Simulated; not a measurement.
# How the conductance of TiC/AlN/NbN changes with thickness, part 7 of 8

Wanted: T(E), the conductance and its decay constant for TiC/AlN/NbN. The lower electrode is TiC rock salt(001), the upper one NbN rock salt(001); the barrier is AlN zinc blende(001) (N and Al faces). In the first transport cell, after relaxation, the nearest pair of electrode and barrier is Ti–N at 2.26 Å, at a slant, at the lower face and N–Al at 3.25 Å, at a slant, at the upper one. All share a net of side 3.087 Å, which strains the lower electrode by +0.8 %, the upper one by -1.2 % and the barrier by -0.8 %, against typed lattice constants near PBE's. The first steps treat the bulk electrodes alone.

PBE DFT, plane waves, PAW files (the session's first sound run).

So far, transmission at the Fermi level (a spin, zone mean): step 5 (transmission over a wide range of energy) 8.2e-4; step 6 (52 atoms, atomic planes in the barrier 4, gap between the …) 0.0156; step 7 (54 atoms, atomic planes in the barrier 6, gap between the …) 0.00237.

## (11) Conductance on a fine mesh, 62 atoms

Level of this step: PBE DFT, plane waves, PAW files; ballistic transmission by layer matching between semi-infinite leads.

System of this step: TiC/AlN/NbN. The cell holds 62 atoms: 12 C, 12 Ti, 19 N, 7 Al and 12 Nb. Cell: a = 3.087 Å, b = 3.087 Å, c = 81.227 Å, α = 90.0°, β = 90.0°, γ = 90.0°. Regions: left electrode, 24 atoms (12 C and 12 Ti); barrier, 14 atoms (7 N and 7 Al); right electrode, 24 atoms (12 N and 12 Nb). Vacuum lies along c.

Barrier layers are added or taken out in the middle, and the relaxed faces stay.

File input.yaml:

```yaml
crystal:
  lattice:
    - [3.087, 0.0, 0.0]
    - [0.0, 3.087, 0.0]
    - [0.0, 0.0, 81.2274281986]
  atoms:
    - { symbol: C, position: [0.5, 0.5, 0.0861777869] }
    - { symbol: Ti, position: [0.0, 0.0, 0.0861777869] }
    - { symbol: C, position: [0.0, 0.0, 0.1127534586] }
    - { symbol: Ti, position: [0.5, 0.5, 0.1127534586] }
    - { symbol: C, position: [0.5, 0.5, 0.1393291303] }
    - { symbol: Ti, position: [0.0, 0.0, 0.1393291303] }
    - { symbol: C, position: [0.0, 0.0, 0.165904802] }
    - { symbol: Ti, position: [0.5, 0.5, 0.165904802] }
    - { symbol: C, position: [0.5, 0.5, 0.1924804737] }
    - { symbol: Ti, position: [0.0, 0.0, 0.1924804737] }
    - { symbol: C, position: [0.0, 0.0, 0.2190561454] }
    - { symbol: Ti, position: [0.5, 0.5, 0.2190561454] }
    - { symbol: C, position: [0.5, 0.5, 0.2456318171] }
    - { symbol: Ti, position: [0.0, 0.0, 0.2456318171] }
    - { symbol: C, position: [0.0, 0.0, 0.2722074888] }
    - { symbol: Ti, position: [0.5, 0.5, 0.2722074888] }
    - { symbol: C, position: [0.5, 0.5, 0.2987831605] }
    - { symbol: Ti, position: [0.0, 0.0, 0.2987831605] }
    - { symbol: C, position: [0.0, 0.0, 0.3253588322] }
    - { symbol: Ti, position: [0.5, 0.5, 0.3253588322] }
    - { symbol: C, position: [0.5, 0.5, 0.3519345039] }
    - { symbol: Ti, position: [0.0, 0.0, 0.3519345039] }
    - { symbol: C, position: [0.0, 0.0, 0.3778030437] }
    - { symbol: Ti, position: [0.5, 0.5, 0.378520758] }
    - { symbol: "N", position: [0.5, 0.0, 0.3987602003] }
    - { symbol: Al, position: [0.5, 0.5, 0.4126086041] }
    - { symbol: "N", position: [0.0, 0.5, 0.4263597038] }
    - { symbol: Al, position: [0.0, 0.0, 0.4399874257] }
    - { symbol: "N", position: [0.5, 0.0, 0.4536782579] }
    - { symbol: Al, position: [0.5, 0.5, 0.4673058147] }
    - { symbol: "N", position: [0.0, 0.5, 0.4809966469] }
    - { symbol: Al, position: [0.0, 0.0, 0.4946242037] }
    - { symbol: "N", position: [0.5, 0.0, 0.5083150359] }
    - { symbol: Al, position: [0.5, 0.5, 0.5219425927] }
    - { symbol: "N", position: [0.0, 0.5, 0.5356334249] }
    - { symbol: Al, position: [0.0, 0.0, 0.5492609817] }
    - { symbol: "N", position: [0.5, 0.0, 0.5629330108] }
    - { symbol: Al, position: [0.5, 0.5, 0.5770782743] }
    - { symbol: "N", position: [0.0, 0.5, 0.6123050866] }
    - { symbol: Nb, position: [0.5, 0.0, 0.6132091147] }
    - { symbol: "N", position: [0.5, 0.0, 0.6401005338] }
    - { symbol: Nb, position: [0.0, 0.5, 0.6401005338] }
    - { symbol: "N", position: [0.0, 0.5, 0.6674727018] }
    - { symbol: Nb, position: [0.5, 0.0, 0.6674727018] }
    - { symbol: "N", position: [0.5, 0.0, 0.6948448697] }
    - { symbol: Nb, position: [0.0, 0.5, 0.6948448697] }
    - { symbol: "N", position: [0.0, 0.5, 0.7222170376] }
    - { symbol: Nb, position: [0.5, 0.0, 0.7222170376] }
    - { symbol: "N", position: [0.5, 0.0, 0.7495892055] }
    - { symbol: Nb, position: [0.0, 0.5, 0.7495892055] }
    - { symbol: "N", position: [0.0, 0.5, 0.7769613735] }
    - { symbol: Nb, position: [0.5, 0.0, 0.7769613735] }
    - { symbol: "N", position: [0.5, 0.0, 0.8043335414] }
    - { symbol: Nb, position: [0.0, 0.5, 0.8043335414] }
    - { symbol: "N", position: [0.0, 0.5, 0.8317057093] }
    - { symbol: Nb, position: [0.5, 0.0, 0.8317057093] }
    - { symbol: "N", position: [0.5, 0.0, 0.8590778772] }
    - { symbol: Nb, position: [0.0, 0.5, 0.8590778772] }
    - { symbol: "N", position: [0.0, 0.5, 0.8864500451] }
    - { symbol: Nb, position: [0.5, 0.0, 0.8864500451] }
    - { symbol: "N", position: [0.5, 0.0, 0.9138222131] }
    - { symbol: Nb, position: [0.0, 0.5, 0.9138222131] }
kpoints:
  mp_grid: { grid: [10, 10, 1] }
scf:
  occupations: { method: fermi_dirac, width: 0.1 }
  max_iter: 150
hamiltonian:
  xc: pbe
output:
  transmission:
    kmesh: [26, 26]
    e_range: [-0.26, 0.27]
    de: 0.0375
    leads: [[10, 12], [50, 52]]
```

Command:

```bash
dft run input.yaml --threads 4 --pin off --max-ram 12288MiB --backend cpu --events-out ev --progress --plain --runs-dir out
```

Numbers of over 12 decimals in the logs are rounded to 6 here.

Output:

```text
Engine: dft, aarch64-unknown-linux-gnu
Pseudopotentials: kind: paw
Pseudopotential: C, paw, valence charge 4, recommended cutoff 420 eV (normal), C.paw
Pseudopotential: Ti, paw, valence charge 12, recommended cutoff 420 eV (normal), Ti.paw
Pseudopotential: N, paw, valence charge 5, recommended cutoff 420 eV (normal), N.paw
Pseudopotential: Al, paw, valence charge 3, recommended cutoff 420 eV (normal), Al.paw
Pseudopotential: Nb, paw, valence charge 13, recommended cutoff 420 eV (normal), Nb.paw
Functional definition: PBE
  parameter kappa = 0.804
  parameter beta = 0.066725
  exchange = pbe_x(kappa = kappa, mu = beta*pi^2/3)
  correlation = pbe_c(beta = beta)
Crystal: 62 atoms, lattice volume = 774.062 Å³
Basis set: ecut = 420 eV, 15239 PW (Γ)
Bands: 294, of which v1, the nominal top of the filled ones, is band 232 counted from 1 (231 counted from 0)
Symmetry: 4 space group operations
Space group: Pmm2 (ITA 25), of the structure as read, at distance tolerance 9.2e-5 Å
k-points: 36 of 100
Non-local potential: C, projectors of the file, l = 0: 2, l = 1: 2, l = 2: 1
Non-local potential: Ti, projectors of the file, l = 0: 3, l = 1: 2, l = 2: 3, l = 3: 1
Non-local potential: N, projectors of the file, l = 0: 2, l = 1: 2, l = 2: 1
Non-local potential: Al, projectors of the file, l = 0: 2, l = 1: 2, l = 2: 1
Non-local potential: Nb, projectors of the file, l = 0: 3, l = 1: 2, l = 2: 2, l = 3: 1
PAW form: soft (Blöchl's): semilocal exchange-correlation on the pseudo side does not see the compensation charge
PAW one-centre angular grid: C, 110 points (default); XC on 64 Gauss nodes
PAW one-centre angular grid: Ti, 590 points (default); XC on 64 Gauss nodes
PAW one-centre angular grid: N, 110 points (default); XC on 64 Gauss nodes
PAW one-centre angular grid: Al, 110 points (default); XC on 64 Gauss nodes
PAW one-centre angular grid: Nb, 590 points (default); XC on 64 Gauss nodes
Initial density: superposition of atomic densities (neutral atoms: chi_scale 0, normalization atom), corrected by the library's trained network
Initial wavefunctions: pseudopotential atomic-orbital guess
Functional: x = pbe(κ = 0.804, μ = 0.219515), c = pbe(β = 0.066725)
SCF iter   1: F=—  HF=-98748.149588 eV  |F-HF|=—  |Δ(HF+E_count)|=         —  Δρ=1.01e-2  dr2=2.93e2  ethr=1.77e-3  ⟨swp⟩=8.1  Hψ=49497  notcnv=0  defer=7
preconditioner: auto → LDOS  [metal: Δε(μ)=0.004 eV  Ē_g=8.191 eV  σ=0.100 eV  W_gap=0.01  n_scr=212 (ndim 8)  ℏωp=22.0 eV  f_vac=0.134  D(μ)=16.62/eV (n_scr^D=50)  β→1.0]
SCF iter   2: F=—  HF=-98747.698666 eV  |F-HF|=—  |Δ(HF+E_count)|=   4.51e-1  Δρ=3.52e-3  dr2=1.92e0  ethr=1.77e-3  ⟨swp⟩=4.4  Hψ=15950  notcnv=0  defer=84
SCF iter   3: F=—  HF=-98747.705289 eV  |F-HF|=—  |Δ(HF+E_count)|=   6.62e-3  Δρ=2.90e-3  dr2=1.65e-1  ethr=4.13e-4  ⟨swp⟩=4.0  Hψ=21212  notcnv=0  defer=94
SCF iter   4: F=—  HF=-98747.675159 eV  |F-HF|=—  |Δ(HF+E_count)|=   3.01e-2  Δρ=7.38e-4  dr2=1.57e-2  ethr=3.56e-5  ⟨swp⟩=3.7  Hψ=22220  notcnv=0  defer=65
SCF iter   5: F=—  HF=-98747.672922 eV  |F-HF|=—  |Δ(HF+E_count)|=   2.24e-3  Δρ=2.10e-4  dr2=1.46e-3  ethr=3.39e-6  ⟨swp⟩=3.0  Hψ=16794  notcnv=0  defer=70
SCF iter   6: F=—  HF=-98747.672913 eV  |F-HF|=—  |Δ(HF+E_count)|=   8.91e-6  Δρ=9.36e-5  dr2=2.08e-4  ethr=3.15e-7  ⟨swp⟩=2.2  Hψ=15069  notcnv=0  defer=70
SCF iter   7: F=—  HF=-98747.672907 eV  |F-HF|=—  |Δ(HF+E_count)|=   5.61e-6  Δρ=4.01e-5  dr2=4.64e-5  ethr=4.48e-8  ⟨swp⟩=2.9  Hψ=15769  notcnv=0  defer=70
```

The job ended after 5.5 min (4 threads of Arm Neoverse V2, shared host; peak memory 8 GiB).

Residual by cycle:

cycle, log10 residual and a bar from the least value:
```
        1        2.5 ##############################
        2        0.3 ####################
        3       -0.8 ################
        4       -1.8 ###########
        5       -2.8 #######
        6       -3.7 ###
        7       -4.3
```

The run was cut off at its time limit.

After 7 cycles the residual stands at 4.6e-5.

## (12) Conductance, 66 atoms

System of this step: TiC/AlN/NbN. The cell holds 66 atoms: 12 C, 12 Ti, 21 N, 9 Al and 12 Nb. Cell: a = 3.087 Å, b = 3.087 Å, c = 85.665 Å, α = 90.0°, β = 90.0°, γ = 90.0°. Regions: left electrode, 24 atoms (12 C and 12 Ti); barrier, 18 atoms (9 N and 9 Al); right electrode, 24 atoms (12 N and 12 Nb). Vacuum lies along c.

Barrier layers are added or taken out in the middle, and the relaxed faces stay.

File input.yaml:

```yaml
crystal:
  lattice:
    - [3.087, 0.0, 0.0]
    - [0.0, 3.087, 0.0]
    - [0.0, 0.0, 85.6654331594]
  atoms:
    - { symbol: C, position: [0.5, 0.5, 0.0817132388] }
    - { symbol: Ti, position: [0.0, 0.0, 0.0817132388] }
    - { symbol: C, position: [0.0, 0.0, 0.1069121246] }
    - { symbol: Ti, position: [0.5, 0.5, 0.1069121246] }
    - { symbol: C, position: [0.5, 0.5, 0.1321110104] }
    - { symbol: Ti, position: [0.0, 0.0, 0.1321110104] }
    - { symbol: C, position: [0.0, 0.0, 0.1573098962] }
    - { symbol: Ti, position: [0.5, 0.5, 0.1573098962] }
    - { symbol: C, position: [0.5, 0.5, 0.1825087819] }
    - { symbol: Ti, position: [0.0, 0.0, 0.1825087819] }
    - { symbol: C, position: [0.0, 0.0, 0.2077076677] }
    - { symbol: Ti, position: [0.5, 0.5, 0.2077076677] }
    - { symbol: C, position: [0.5, 0.5, 0.2329065535] }
    - { symbol: Ti, position: [0.0, 0.0, 0.2329065535] }
    - { symbol: C, position: [0.0, 0.0, 0.2581054393] }
    - { symbol: Ti, position: [0.5, 0.5, 0.2581054393] }
    - { symbol: C, position: [0.5, 0.5, 0.283304325] }
    - { symbol: Ti, position: [0.0, 0.0, 0.283304325] }
    - { symbol: C, position: [0.0, 0.0, 0.3085032108] }
    - { symbol: Ti, position: [0.5, 0.5, 0.3085032108] }
    - { symbol: C, position: [0.5, 0.5, 0.3337020966] }
    - { symbol: Ti, position: [0.0, 0.0, 0.3337020966] }
    - { symbol: C, position: [0.0, 0.0, 0.3582304843] }
    - { symbol: Ti, position: [0.5, 0.5, 0.3589110164] }
    - { symbol: "N", position: [0.5, 0.0, 0.3781019291] }
    - { symbol: Al, position: [0.5, 0.5, 0.3912328991] }
    - { symbol: "N", position: [0.0, 0.5, 0.4042716058] }
    - { symbol: Al, position: [0.0, 0.0, 0.4171933265] }
    - { symbol: "N", position: [0.5, 0.0, 0.430174888] }
    - { symbol: Al, position: [0.5, 0.5, 0.4430964522] }
    - { symbol: "N", position: [0.0, 0.5, 0.4560780137] }
    - { symbol: Al, position: [0.0, 0.0, 0.4689995779] }
    - { symbol: "N", position: [0.5, 0.0, 0.4819811394] }
    - { symbol: Al, position: [0.5, 0.5, 0.4949027035] }
    - { symbol: "N", position: [0.0, 0.5, 0.507884265] }
    - { symbol: Al, position: [0.0, 0.0, 0.5208058292] }
    - { symbol: "N", position: [0.5, 0.0, 0.5337873907] }
    - { symbol: Al, position: [0.5, 0.5, 0.5467089549] }
    - { symbol: "N", position: [0.0, 0.5, 0.5596905164] }
    - { symbol: Al, position: [0.0, 0.0, 0.5726120805] }
    - { symbol: "N", position: [0.5, 0.0, 0.585575813] }
    - { symbol: Al, position: [0.5, 0.5, 0.5989882635] }
    - { symbol: "N", position: [0.0, 0.5, 0.6323901067] }
    - { symbol: Nb, position: [0.5, 0.0, 0.6332473006] }
    - { symbol: "N", position: [0.5, 0.0, 0.658745576] }
    - { symbol: Nb, position: [0.0, 0.5, 0.658745576] }
    - { symbol: "N", position: [0.0, 0.5, 0.6846996946] }
    - { symbol: Nb, position: [0.5, 0.0, 0.6846996946] }
    - { symbol: "N", position: [0.5, 0.0, 0.7106538131] }
    - { symbol: Nb, position: [0.0, 0.5, 0.7106538131] }
    - { symbol: "N", position: [0.0, 0.5, 0.7366079316] }
    - { symbol: Nb, position: [0.5, 0.0, 0.7366079316] }
    - { symbol: "N", position: [0.5, 0.0, 0.7625620501] }
    - { symbol: Nb, position: [0.0, 0.5, 0.7625620501] }
    - { symbol: "N", position: [0.0, 0.5, 0.7885161686] }
    - { symbol: Nb, position: [0.5, 0.0, 0.7885161686] }
    - { symbol: "N", position: [0.5, 0.0, 0.8144702871] }
    - { symbol: Nb, position: [0.0, 0.5, 0.8144702871] }
    - { symbol: "N", position: [0.0, 0.5, 0.8404244056] }
    - { symbol: Nb, position: [0.5, 0.0, 0.8404244056] }
    - { symbol: "N", position: [0.5, 0.0, 0.8663785241] }
    - { symbol: Nb, position: [0.0, 0.5, 0.8663785241] }
    - { symbol: "N", position: [0.0, 0.5, 0.8923326426] }
    - { symbol: Nb, position: [0.5, 0.0, 0.8923326426] }
    - { symbol: "N", position: [0.5, 0.0, 0.9182867612] }
    - { symbol: Nb, position: [0.0, 0.5, 0.9182867612] }
kpoints:
  mp_grid: { grid: [10, 10, 1] }
scf:
  occupations: { method: fermi_dirac, width: 0.1 }
  max_iter: 150
hamiltonian:
  xc: pbe
output:
  transmission:
    kmesh: [26, 26]
    e_range: [-0.26, 0.27]
    de: 0.0375
    leads: [[10, 12], [54, 56]]
```

Output:

```text
Engine: dft, aarch64-unknown-linux-gnu
Pseudopotentials: kind: paw
Pseudopotential: C, paw, valence charge 4, recommended cutoff 420 eV (normal), C.paw
Pseudopotential: Ti, paw, valence charge 12, recommended cutoff 420 eV (normal), Ti.paw
Pseudopotential: N, paw, valence charge 5, recommended cutoff 420 eV (normal), N.paw
Pseudopotential: Al, paw, valence charge 3, recommended cutoff 420 eV (normal), Al.paw
Pseudopotential: Nb, paw, valence charge 13, recommended cutoff 420 eV (normal), Nb.paw
Functional definition: PBE
  parameter kappa = 0.804
  parameter beta = 0.066725
  exchange = pbe_x(kappa = kappa, mu = beta*pi^2/3)
  correlation = pbe_c(beta = beta)
Crystal: 66 atoms, lattice volume = 816.355 Å³
Basis set: ecut = 420 eV, 16079 PW (Γ)
Bands: 306, of which v1, the nominal top of the filled ones, is band 240 counted from 1 (239 counted from 0)
Symmetry: 4 space group operations
Space group: Pmm2 (ITA 25), of the structure as read, at distance tolerance 9.3e-5 Å
k-points: 36 of 100
Non-local potential: C, projectors of the file, l = 0: 2, l = 1: 2, l = 2: 1
Non-local potential: Ti, projectors of the file, l = 0: 3, l = 1: 2, l = 2: 3, l = 3: 1
Non-local potential: N, projectors of the file, l = 0: 2, l = 1: 2, l = 2: 1
Non-local potential: Al, projectors of the file, l = 0: 2, l = 1: 2, l = 2: 1
Non-local potential: Nb, projectors of the file, l = 0: 3, l = 1: 2, l = 2: 2, l = 3: 1
PAW form: soft (Blöchl's): semilocal exchange-correlation on the pseudo side does not see the compensation charge
PAW one-centre angular grid: C, 110 points (default); XC on 64 Gauss nodes
PAW one-centre angular grid: Ti, 590 points (default); XC on 64 Gauss nodes
PAW one-centre angular grid: N, 110 points (default); XC on 64 Gauss nodes
PAW one-centre angular grid: Al, 110 points (default); XC on 64 Gauss nodes
PAW one-centre angular grid: Nb, 590 points (default); XC on 64 Gauss nodes
Initial density: superposition of atomic densities (neutral atoms: chi_scale 0, normalization atom), corrected by the library's trained network
Initial wavefunctions: pseudopotential atomic-orbital guess
Functional: x = pbe(κ = 0.804, μ = 0.219515), c = pbe(β = 0.066725)
SCF iter   1: F=—  HF=-100596.590602 eV  |F-HF|=—  |Δ(HF+E_count)|=         —  Δρ=1.01e-2  dr2=3.33e2  ethr=1.77e-3  ⟨swp⟩=7.8  Hψ=50706  notcnv=0  defer=16
preconditioner: auto → LDOS  [metal: Δε(μ)=0.006 eV  Ē_g=8.307 eV  σ=0.100 eV  W_gap=0.02  n_scr=224 (ndim 8)  ℏωp=22.1 eV  f_vac=0.127  D(μ)=16.53/eV (n_scr^D=52)  β→1.0]
SCF iter   2: F=—  HF=-100596.126605 eV  |F-HF|=—  |Δ(HF+E_count)|=   4.64e-1  Δρ=3.67e-3  dr2=2.58e0  ethr=1.77e-3  ⟨swp⟩=4.5  Hψ=17017  notcnv=0  defer=145
```

Wall time 3.3 min (4 threads); peak memory 8.7 GiB.

The run was cut off at its time limit.

(Continued in part 8 of 8.)

[Logs are printed without paths, hosts, clocks, repeated set-up lines and the standing remarks that a program may print on its own settings, such as how far it seeks lower states.]

[Hosts, paths, dates, database ids (printed as entryN), source tags and the programs' standing remarks are cut or masked in the printed files.]
